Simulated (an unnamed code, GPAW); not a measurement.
# Cutoff, mesh and smearing for CN/Ni(111)

Aim: the settings at which the work function of CN/Ni(111) stops moving.

Method: unnamed-code plane waves; slab in vacuum with a dipole correction, relaxation; PAW set soft_1, in the first sound run; inputs show where later runs differ, in GPAW 26.7.0 and the unnamed code.

## Step 1: Set-up

The cell holds 6 atoms: 4 Ni, 1 C and 1 N. Cell: a = 2.489 Å, b = 2.489 Å, c = 25.277 Å, α = 90.0°, β = 90.0°, γ = 60.0°. Vacuum lies along c.

## Step 2: Relaxing the atoms

Forces are removed first; all later runs use this geometry. The lowest 3 atoms are held at bulk positions and keep their forces.

input.yaml

```yaml
crystal:
  lattice:
    - [2.4890158698, 0.0, 0.0]
    - [1.2445079349, 2.1555509736, 0.0]
    - [0.0, 0.0, 25.2768188426]
  atoms:
    - { symbol: Ni, position: [0.0, 0.0, 0.316495523], spin: 0.7 }
    - { symbol: Ni, position: [0.3333333333, 0.3333333333, 0.3968961842], spin: 0.7 }
    - { symbol: Ni, position: [0.6666666667, 0.6666666667, 0.4772968454], spin: 0.7 }
    - { symbol: Ni, position: [0.0, 0.0, 0.5576975066], spin: 0.7 }
    - { symbol: C, position: [0.0, 0.0, 0.6368213873] }
    - { symbol: "N", position: [0.0, 0.0, 0.683504477] }
magnetization:
  spin_polarized: true
kpoints:
  mp_grid: { grid: [14, 14, 1] }
hamiltonian:
  xc: pbe
  pseudopotentials: { kind: paw, paw: { folder: soft_1 } }
scf:
  occupations: { method: fermi_dirac, width: 0.1 }
efield:
  axis: 3
  dipole_correction: true
  ramp_width: 0.05
relax:
  f_tol: 0.02
  max_steps: 60
  constraints: [{ sites: [0, 1, 2] }]
output:
  write_potential: true
  write_density: true
  volumetric_format: npy
```

The run is started by

```
$ dft run input.yaml --threads 4 --pin off --max-ram 8192MiB --backend cpu --events-out ev --progress --plain --runs-dir out
```

Numbers of over 12 decimals in the logs are rounded to 6 here.

Output:

```text
Engine: dft, aarch64-unknown-linux-gnu
Pseudopotentials: kind: paw
Pseudopotential: Ni, paw, valence charge 18, recommended cutoff 420 eV (normal), soft_1/Ni.paw
Pseudopotential: C, paw, valence charge 4, recommended cutoff 420 eV (normal), soft_1/C.paw
Pseudopotential: N, paw, valence charge 5, recommended cutoff 420 eV (normal), soft_1/N.paw
Functional definition: PBE
  parameter kappa = 0.804
  parameter beta = 0.066725
  exchange = pbe_x(kappa = kappa, mu = beta*pi^2/3)
  correlation = pbe_c(beta = beta)
Crystal: 6 atoms, lattice volume = 135.615 Å³
Basis set: ecut = 420 eV, 2551 PW (Γ), exchange–correlation on 36×36×360 points (8 copies of the dense FFT grid, shifted against one another)
Bands: 51, of which v1, the nominal top of the filled ones, is band 41 counted from 1 (40 counted from 0)
Symmetry: 6 space group operations
k-points: 24 of 196 (time reversal used)
Non-local potential: Ni, projectors of the file, l = 0: 3, l = 1: 2, l = 2: 3, l = 3: 1
Non-local potential: C, projectors of the file, l = 0: 2, l = 1: 2, l = 2: 1
Non-local potential: N, projectors of the file, l = 0: 2, l = 1: 2, l = 2: 1
PAW form: soft (Blöchl's): semilocal exchange-correlation on the pseudo side does not see the compensation charge
PAW one-centre angular grid: Ni, 590 points (default); XC on 64 Gauss nodes
PAW one-centre angular grid: C, 110 points (default); XC on 64 Gauss nodes
PAW one-centre angular grid: N, 110 points (default); XC on 64 Gauss nodes
Initial density: superposition of atomic densities (neutral atoms: chi_scale 0, normalization atom)
Starting moments: Σ|m| = 2.8 μB on 4 of 6 sites
Initial wavefunctions: pseudopotential atomic-orbital guess
Functional: x = pbe(κ = 0.804, μ = 0.219515), c = pbe(β = 0.066725)
SCF iter   1: F=—  HF=-23988.898419 eV  |F-HF|=—  |Δ(HF+E_count)|=         —  Δρ=5.40e-2 (↑3.60e-2 ↓5.40e-2)  dr2=3.14e1  dr2_m=3.36e-1  M=3.050 μB ∫|m|=3.191 μB  β_m=1.00  ethr=3.10e-3  p=0.000 e·Å  D=8.17e-7 V/Å  ΔV_dip=-0.00 eV  dr2_dipole=1.63e1  V_vac-E_F(+/−)=7.87/7.87 eV  ⟨swp⟩=10.1  Hψ=11794  notcnv=0  defer=46
Mixer restart at iter 1: flushing history
efield: sawtooth ramp at fractional position 0.9750 (placed from the atoms, in the widest stretch of the axis that holds none; the zero of the levels goes with the place), width 0.0500; the density the first Hamiltonian is built on has a dipole p = 0.000 e·Å; the dipole correction subtracts the counter field D = 8.17e-7 V/Å, which shifts the + side's vacuum level by -0.00 eV against the − side's; the planar-averaged density in the ramp window peaks in size at 1.1e-5 e/Å³
preconditioner: auto → LDOS  [metal: Δε(μ)=0.005 eV  Ē_g=8.167 eV  σ=0.100 eV  W_gap=0.01  n_scr=20 (ndim 8)  ℏωp=22.3 eV  f_vac=0.517  D(μ)=7.96/eV (n_scr^D=92)]
spin=Collinear: LDOS preconditioning applied to the charge; magnetization (m = ρ↑ − ρ↓) channel mixes plain (no charge-response kernel on spin).
SCF iter   2: F=—  HF=-23987.475539 eV  |F-HF|=—  |Δ(HF+E_count)|=    1.42e0  Δρ=2.11e-2 (↑2.11e-2 ↓2.09e-2)  dr2=5.07e0  dr2_m=2.71e-3  M=2.936 μB ∫|m|=3.220 μB  β_m=0.35  ethr=3.10e-3  p=-0.086 e·Å  D=-1.15e-1 V/Å  ΔV_dip=2.91 eV  dr2_dipole=1.82e0  V_vac-E_F(+/−)=9.47/6.56 eV  ⟨swp⟩=3.0  Hψ=4515  notcnv=0  defer=89
density mixer auto → msr1: a metal under ldos (density of states about μ 3.16 of a free-electron gas's, 20 screened modes)
SCF iter   3: F=—  HF=-23988.307610 eV  |F-HF|=—  |Δ(HF+E_count)|=   8.32e-1  Δρ=1.48e-2 (↑1.44e-2 ↓1.48e-2)  dr2=1.43e0  dr2_m=5.12e-2  M=2.774 μB ∫|m|=3.133 μB  β_m=0.57  ethr=3.10e-3  p=-0.110 e·Å  D=-1.47e-1 V/Å  ΔV_dip=3.72 eV  dr2_dipole=2.41e-1  V_vac-E_F(+/−)=9.39/5.67 eV  ⟨swp⟩=2.2  Hψ=3603  notcnv=0  defer=92
SCF iter   4: F=—  HF=-23989.182601 eV  |F-HF|=—  |Δ(HF+E_count)|=   8.75e-1  Δρ=1.46e-2 (↑1.40e-2 ↓1.46e-2)  dr2=4.46e0  dr2_m=3.00e-3  M=2.788 μB ∫|m|=3.138 μB  β_m=0.42  ethr=1.76e-3  p=-0.094 e·Å  D=-1.25e-1 V/Å  ΔV_dip=3.17 eV  dr2_dipole=1.55e0  V_vac-E_F(+/−)=8.66/5.49 eV  ⟨swp⟩=2.2  Hψ=4065  notcnv=0  defer=92  recentre
SCF iter   5: F=—  HF=-23989.192546 eV  |F-HF|=—  |Δ(HF+E_count)|=   9.94e-3  Δρ=6.90e-3 (↑6.90e-3 ↓6.57e-3)  dr2=2.84e0  dr2_m=4.46e-3  M=2.746 μB ∫|m|=3.105 μB  β_m=0.37  ethr=1.76e-3  p=-0.091 e·Å  D=-1.22e-1 V/Å  ΔV_dip=3.08 eV  dr2_dipole=1.41e0  V_vac-E_F(+/−)=8.56/5.47 eV  ⟨swp⟩=2.7  Hψ=4252  notcnv=0  defer=101
SCF iter   6: F=—  HF=-23989.220090 eV  |F-HF|=—  |Δ(HF+E_count)|=   2.75e-2  Δρ=5.75e-3 (↑5.75e-3 ↓5.22e-3)  dr2=2.18e0  dr2_m=4.61e-3  M=2.701 μB ∫|m|=3.066 μB  β_m=0.31  ethr=1.76e-3  p=-0.094 e·Å  D=-1.26e-1 V/Å  ΔV_dip=3.18 eV  dr2_dipole=1.09e0  V_vac-E_F(+/−)=8.58/5.40 eV  ⟨swp⟩=1.1  Hψ=2453  notcnv=0  defer=101
SCF iter   7: F=—  HF=-23989.241182 eV  |F-HF|=—  |Δ(HF+E_count)|=         —  Δρ=9.19e-3 (↑9.19e-3 ↓8.09e-3)  dr2=5.19e-1  dr2_m=8.40e-2  M=2.392 μB ∫|m|=2.759 μB  β_m=0.31  ethr=1.76e-3  p=-0.103 e·Å  D=-1.37e-1 V/Å  ΔV_dip=3.46 eV  dr2_dipole=2.96e-1  V_vac-E_F(+/−)=8.72/5.26 eV  ⟨swp⟩=1.5  Hψ=2522  notcnv=0  defer=101
SCF iter   8: F=—  HF=-23989.221318 eV  |F-HF|=—  |Δ(HF+E_count)|=   1.99e-2  Δρ=7.65e-3 (↑7.65e-3 ↓6.67e-3)  dr2=9.23e-2  dr2_m=5.81e-2  M=2.239 μB ∫|m|=2.603 μB  β_m=0.65  ethr=6.40e-4  p=-0.109 e·Å  D=-1.46e-1 V/Å  ΔV_dip=3.68 eV  dr2_dipole=4.98e-2  V_vac-E_F(+/−)=8.83/5.15 eV  ⟨swp⟩=2.0  Hψ=3446  notcnv=0  defer=101
SCF iter   9: F=—  HF=-23989.232490 eV  |F-HF|=—  |Δ(HF+E_count)|=   1.12e-2  Δρ=5.14e-3 (↑4.12e-3 ↓5.14e-3)  dr2=1.02e-1  dr2_m=2.93e-3  M=2.114 μB ∫|m|=2.440 μB  β_m=0.57  ethr=1.14e-4  p=-0.106 e·Å  D=-1.41e-1 V/Å  ΔV_dip=3.57 eV  dr2_dipole=1.22e-2  V_vac-E_F(+/−)=8.61/5.04 eV  ⟨swp⟩=2.2  Hψ=4057  notcnv=0  defer=97
SCF iter  10: F=—  HF=-23989.232735 eV  |F-HF|=—  |Δ(HF+E_count)|=   2.45e-4  Δρ=2.76e-3 (↑2.22e-3 ↓2.76e-3)  dr2=1.63e-1  dr2_m=3.21e-3  M=2.170 μB ∫|m|=2.496 μB  β_m=0.50  ethr=1.14e-4  p=-0.105 e·Å  D=-1.39e-1 V/Å  ΔV_dip=3.53 eV  dr2_dipole=8.22e-2  V_vac-E_F(+/−)=8.63/5.11 eV  ⟨swp⟩=2.0  Hψ=3989  notcnv=0  defer=97
SCF iter  11: F=—  HF=-23989.227606 eV  |F-HF|=—  |Δ(HF+E_count)|=   5.13e-3  Δρ=1.09e-3 (↑1.09e-3 ↓8.83e-4)  dr2=1.35e-3  dr2_m=1.02e-3  M=2.096 μB ∫|m|=2.423 μB  β_m=0.63  ethr=1.14e-4  p=-0.109 e·Å  D=-1.46e-1 V/Å  ΔV_dip=3.69 eV  dr2_dipole=5.07e-4  V_vac-E_F(+/−)=8.73/5.04 eV  ⟨swp⟩=1.6  Hψ=2678  notcnv=0  defer=96
[...]
SCF iter   7: F=—  HF=-23989.395017 eV  |F-HF|=—  |Δ(HF+E_count)|=   2.13e-5  Δρ=1.38e-4 (↑1.15e-4 ↓1.38e-4)  dr2=9.74e-5  dr2_m=1.25e-6  M=1.802 μB ∫|m|=2.091 μB  β_m=0.57  ethr=1.22e-7  p=-0.109 e·Å  D=-1.45e-1 V/Å  ΔV_dip=3.68 eV  dr2_dipole=3.64e-6  V_vac-E_F(+/−)=8.76/5.08 eV  ⟨swp⟩=11.4  Hψ=23845  notcnv=0
SCF iter   8: F=-23989.395011 eV  HF=-23989.395033 eV  |F-HF|=2.20e-5  |Δ(HF+E_count)|=   1.55e-5  Δρ=6.92e-5 (↑6.22e-5 ↓6.92e-5)  dr2=2.85e-5  dr2_m=1.99e-7  M=1.802 μB ∫|m|=2.092 μB  ethr=1.20e-7  p=-0.109 e·Å  D=-1.45e-1 V/Å  ΔV_dip=3.68 eV  dr2_dipole=3.51e-8  V_vac-E_F(+/−)=8.76/5.08 eV  ⟨swp⟩=12.2  Hψ=23750  notcnv=0
SCF 3 converged in 8 iterations: F = -23989.395011 eV  dr2 = 2.85e-5
relax step   3: F+E_penalty+E_count = -23989.39501063 eV  Δ(F+E_penalty+E_count) = -2.905e-2 eV  max|allowed force component| = 1.433e0 eV/Å  Δτ_max = 0.1811 Å  (8 SCF iters, dr2 threshold 1.00e-4 eV, accepted)
[...]
relax step   4: F+E_penalty+E_count = -23989.45208163 eV  Δ(F+E_penalty+E_count) = -5.707e-2 eV  max|allowed force component| = 2.900e-1 eV/Å  Δτ_max = 0.1185 Å  (9 SCF iters, dr2 threshold 1.00e-4 eV, accepted)
[...]
relax step   5: F+E_penalty+E_count = -23989.45381923 eV  Δ(F+E_penalty+E_count) = -1.738e-3 eV  max|allowed force component| = 9.427e-2 eV/Å  Δτ_max = 0.0266 Å  (10 SCF iters, dr2 threshold 5.26e-6 eV, accepted)
[...]
relax step   6: F+E_penalty+E_count = -23989.45387745 eV  Δ(F+E_penalty+E_count) = -5.821e-5 eV  max|allowed force component| = 1.584e-3 eV/Å  Δτ_max = 0.0014 Å  (10 SCF iters, dr2 threshold 5.55e-7 eV, accepted)
iter 1 solved again at ethr=1.49e-11 eV; its pass at ethr=3.10e-3 eV (dr2=1.21e-8 eV) is discarded
SCF iter   1: F=—  HF=-23989.453878 eV  |F-HF|=—  |Δ(HF+E_count)|=         —  Δρ=9.56e-7 (↑7.89e-7 ↓9.56e-7)  dr2=1.21e-8  dr2_m=4.03e-10  M=1.843 μB ∫|m|=2.141 μB  β_m=1.00  ethr=1.49e-11  p=-0.108 e·Å  D=-1.44e-1 V/Å  ΔV_dip=3.64 eV  dr2_dipole=3.35e-9  V_vac-E_F(+/−)=8.72/5.08 eV  ⟨swp⟩=1.4  Hψ=6122  notcnv=0  defer=93
efield: sawtooth ramp at fractional position 0.9750 (handed on by an earlier solve), width 0.0500; the density the first Hamiltonian is built on has a dipole p = -0.108 e·Å; the dipole correction subtracts the counter field D = -1.44e-1 V/Å, which shifts the + side's vacuum level by +3.64 eV against the − side's; the planar-averaged density in the ramp window peaks in size at 1.6e-5 e/Å³
preconditioner: auto → LDOS  [metal: Δε(μ)=0.005 eV  Ē_g=8.189 eV  σ=0.100 eV  W_gap=0.01  n_scr=14 (ndim 8)  ℏωp=22.3 eV  f_vac=0.531  D(μ)=7.55/eV (n_scr^D=90)]
spin=Collinear: LDOS preconditioning applied to the charge; magnetization (m = ρ↑ − ρ↓) channel mixes plain (no charge-response kernel on spin).
SCF iter   2: F=—  HF=-23989.453878 eV  |F-HF|=—  |Δ(HF+E_count)|=   1.76e-8  Δρ=5.90e-6 (↑2.98e-6 ↓5.90e-6)  dr2=2.17e-7  dr2_m=3.93e-9  M=1.843 μB ∫|m|=2.141 μB  β_m=0.35  ethr=1.49e-11  p=-0.108 e·Å  D=-1.44e-1 V/Å  ΔV_dip=3.64 eV  dr2_dipole=5.52e-12  V_vac-E_F(+/−)=8.72/5.08 eV  ⟨swp⟩=1.1  Hψ=2461  notcnv=0  defer=93
density mixer auto → msr1: a metal under ldos (density of states about μ 2.97 of a free-electron gas's, 20 screened modes)
SCF iter   3: F=-23989.453878 eV  HF=-23989.453878 eV  |F-HF|=5.98e-8  |Δ(HF+E_count)|=   2.36e-9  Δρ=3.71e-6 (↑1.68e-6 ↓3.71e-6)  dr2=7.56e-8  dr2_m=1.87e-9  M=1.843 μB ∫|m|=2.141 μB  ethr=1.49e-11  p=-0.108 e·Å  D=-1.44e-1 V/Å  ΔV_dip=3.64 eV  dr2_dipole=3.86e-10  V_vac-E_F(+/−)=8.72/5.08 eV  ⟨swp⟩=7.3  Hψ=14861  notcnv=0
SCF 7 converged in 3 iterations: F = -23989.453878 eV  dr2 = 7.56e-8
relax step   7: F+E_penalty+E_count = -23989.45387763 eV  Δ(F+E_penalty+E_count) = -1.846e-7 eV  max|allowed force component| = 1.901e-3 eV/Å  Δτ_max = 0.0000 Å  (3 SCF iters, accepted)
NSCF: frozen V_eff on 24 k-points
the band table was solved once a step of the walk had ended and its energy, with any forces and stress, was formed, with the checks that follow a solve (14540 applications of the Hamiltonian). They found nothing against the state; the energy, forces and stress were not computed again (output.eigenvalues in the input reference)
WARN: The output density's exchange-correlation potential varies sharply where the density is thin. Do not read a vacuum level from v_tot or v_xc, or from such a field of the output density. On a cell that repeats whose density bears no net charge and no dipole along the vacuum's axis use v_es (v_loc + v_h of the components); under efield.dipole_correction with no amplitude use v_es + v_field, which holds any externa [...]
SCF converged after 3 iterations
Magnetization: 1.8429 μB (41.4215 up, 39.5785 down)
Absolute magnetization: 2.1435 μB (∫|ρ↑−ρ↓|, with the PAW one-centre terms)
Spin contamination: 0.0857 ħ² per cell (⟨S²⟩ above its minimum at these occupations)
Per-site moments (μB) at R_I (Å): [(0.723692, 1.026719), (0.705093, 1.026719), (0.460611, 1.026719), (0.079608, 0.740493), (-0.00188179, 0.491799), (-0.000766003, 0.491799)]
Free energy (F): -23989.453878 eV
Harris-Foulkes:  -23989.453878 eV  (|F-HF|=5.98e-8)
Internal energy: -23989.208861 eV  (E = F + TS)
E sigma→0 (E₀):  -23989.331370 eV
Entropy (-TS):   -0.245016 eV (-40.836 meV/atom)
Fermi energy:    2.592457 eV
Dipole field:    D = -0.143851 V/Å  (p = -0.107810 e·Å, saw-weighted, corrected)
Work function:   Φ+ = 8.7150 eV   Φ− = 5.0789 eV
Levels:          The Fermi level and band energies are counted from a zero that moves with the ramp; work functions are not
--- Per-component energies (eV) ---
  E_band       = -2294.276870
  E_kinetic    = 1565.941032
  E_local      = -191339.426621  (includes V_loc(G=0)·N_el)
  E_nonlocal   = -407.643394
  E_hartree    = 95514.332745
  E_xc         = -553.868643
  E_vxc        = -710.121637  (∫ρ·V_xc dr)
  E_paw        = -6852.726038  (= ΣΔE_a)
  E_vpaw       = -2420.325352  (= ΣTr[D̂ρ^β])
  E_aug_tail   = 0.004682  (compensation charges beyond the density's cutoff)
  E_efield     = 0.007754  (sawtooth field / dipole correction)
  E_vefield    = -11.273073  (∫n·V_field dr)
  E_ewald      = 78084.169620
  E_smearing   = -0.245016  (= −TS)
  E_closure    = -0.000000  (closes the sum)
  Σ components = -23989.453878   (vs F -23989.453878, Δ=0.00e0)
--- Forces (eV/Å), atoms counted from 1 ---
  atom   1  Ni     0.00000000     0.00000000     0.13823915
  atom   2  Ni    -0.00000000     0.00000000    -0.13053757
  atom   3  Ni    -0.00000000     0.00000000    -0.00735164
  atom   4  Ni    -0.00000000    -0.00000000    -0.00065928
  atom   5  C      0.00000000     0.00000000     0.00190096
  atom   6  N      0.00000000     0.00000000    -0.00158780
  max |Σ_I F_I| component: 3.80e-6 eV/Å
--- Band table (eV; the first three rows and the last of 48) ---
  k-point 0 ↑: bands = [... 37 lower, 1.3726, 1.7059, 1.7059, 1.9681, 1.9681, 2.4258, 3.3133, 3.3133, ... 6 higher]
  k-point 1 ↑: bands = [... 37 lower, 1.3781, 1.4953, 1.7092, 1.9715, 1.9891, 2.9617, 3.0622, 3.2366, ... 6 higher]
  k-point 2 ↑: bands = [... 37 lower, 1.3620, 1.5212, 1.7110, 1.9800, 2.1537, 2.4591, 3.0329, 3.9891, ... 6 higher]
  k-point 23 ↓: bands = [... 37 lower, 2.5284, 2.5892, 2.6941, 3.3823, 5.3709, 6.4147, 7.0146, 7.4697, ... 6 higher]
--- Relaxed structure (7 steps of the walk, 7 accepted, 0 SCFs on fresh bases) ---
  F+E_penalty+E_count = -23989.45387763 eV   max|allowed force component| = 1.901e-3 eV/Å
  atoms:
    - { symbol: Ni, position: [0.0, 0.0, 0.316495523] }
    - { symbol: Ni, position: [0.333333, 0.333333, 0.3968961842] }
    - { symbol: Ni, position: [0.666667, 0.666667, 0.4772968454] }
    - { symbol: Ni, position: [0, 0, 0.558815] }
    - { symbol: C, position: [0, 0, 0.629834] }
    - { symbol: N, position: [0, 0, 0.677001] }
```

It took 82 s on 4 threads of Arm Neoverse V1, shared host; peak memory 0.68 GiB; 5.1 min of CPU time.

Relaxation path:

```tsv
step	energy less that of the first step (eV)	largest force component (eV/Å)
1	0.0000	2.4680
2	-0.1378	1.5103
3	-0.1668	1.4327
4	-0.2239	0.2900
5	-0.2256	0.0943
6	-0.2257	0.0016
7	-0.2257	0.0019
```

Forces are held to the 6 operations that the run works with; a distortion that breaks them can't arise in this run.

The atoms that moved most (Å):

```tsv
atom	dx	dy	dz	length
C5	0.000	0.000	-0.177	0.177
N6	0.000	0.000	-0.164	0.164
Ni4	0.000	0.000	0.028	0.028
```

The relaxed structure:

```xyz
6
Lattice="2.4890 0.0000 0.0000 1.2445 2.1556 0.0000 0.0000 0.0000 25.2768" Properties=species:S:1:pos:R:3
Ni    0.0000    0.0000    8.0000
Ni    1.2445    0.7185   10.0323
Ni    2.4890    1.4370   12.0645
Ni    0.0000    0.0000   14.1251
C     0.0000    0.0000   15.9202
N     0.0000    0.0000   17.1124
```

This step gave:

```yaml
free_energy: -23989.4539 eV
smearing_term_ts: 0.2450 eV
magnetization: 1.843 μB
absolute_magnetization: 2.143 μB
site_moments: 0.7237, 0.7051, 0.4606, 0.07961, -0.001882, -7.66e-4 μB
symmetry_operations: 6
upper_work_function: 8.715 eV
lower_work_function: 5.079 eV
dipole_along_the_normal: -0.1078 e·Å
dipole_field: -0.1439 V/Å
vacuum_level_above: 11.31 eV
vacuum_level_below: 7.671 eV
```

Electrostatic potential energy of an electron (with the applied field's), less the Fermi level, planar mean against z:

```tsv
z (Å)	electrostatic potential energy of an electron (with the applied field's), less the Fermi level, planar mean (eV)
0.0	6.90
0.5	5.46
1.0	5.08
1.5	5.08
2.0	5.08
2.5	5.08
3.0	5.08
3.5	5.08
4.0	5.08
4.5	5.07
5.0	5.06
5.5	5.01
6.0	4.82
6.5	4.12
7.0	1.52
7.5	-7.70
8.0	-8.31
8.5	-7.74
9.0	-0.358
9.5	-7.56
10.0	-8.48
10.5	-8.30
11.0	-0.644
11.5	-7.08
12.0	-8.43
12.5	-8.54
13.0	-0.781
13.5	-6.22
14.0	-8.63
14.5	-8.77
15.0	-0.852
15.5	-4.82
16.0	-10.7
16.5	-2.89
17.0	-7.84
17.5	-1.40
18.0	7.28
18.5	8.50
19.0	8.69
19.5	8.71
20.0	8.72
20.5	8.72
21.0	8.72
21.5	8.72
22.0	8.72
22.5	8.72
23.0	8.72
23.5	8.72
24.0	8.72
24.5	8.72
25.0	7.69
```

The valence density, planar mean (density) oscillates, so the rows of the table below give means over windows of 2.11 Å about each position, cut where the curve ends. Its maxima inside the range that stand out by 2 % of the span (Å: e/Å³): 8.0: 4.62, 10.0: 4.49, 12.1: 4.63, 14.2: 4.50, 17.0: 0.823. Its minima: 9.0: 0.290, 11.1: 0.291, 13.1: 0.277, 15.0: 0.337.

The valence density, planar mean by z; means over each step:

```tsv
z (Å)	density (e/Å³)	rho spin (e/Å³)
3.17	1.7e-5	-2.4e-6
5.28	0.00418	-1.9e-4
7.39	1.44	0.0585
9.50	1.63	0.0599
11.61	1.62	0.0391
13.72	1.60	0.00629
15.83	0.543	-6.6e-4
17.94	0.320	-2.1e-4
20.05	3.3e-4	-2.7e-7
```

Site moment by atom:

```tsv
atom	site moment (μB)
Ni1	0.724
Ni2	0.705
Ni3	0.461
Ni4	0.080
C5	-0.002
N6	-0.001
```

The relaxation lowered the energy of the cell by 0.226 eV.

[end of part 1 of 3]

[Logs are printed without paths, hosts, clocks, repeated set-up lines and the standing remarks that a program may print on its own settings, such as how far it seeks lower states.]

[Hosts, paths, dates, database ids (printed as entryN), source tags and the programs' standing remarks are cut or masked in the printed files.]
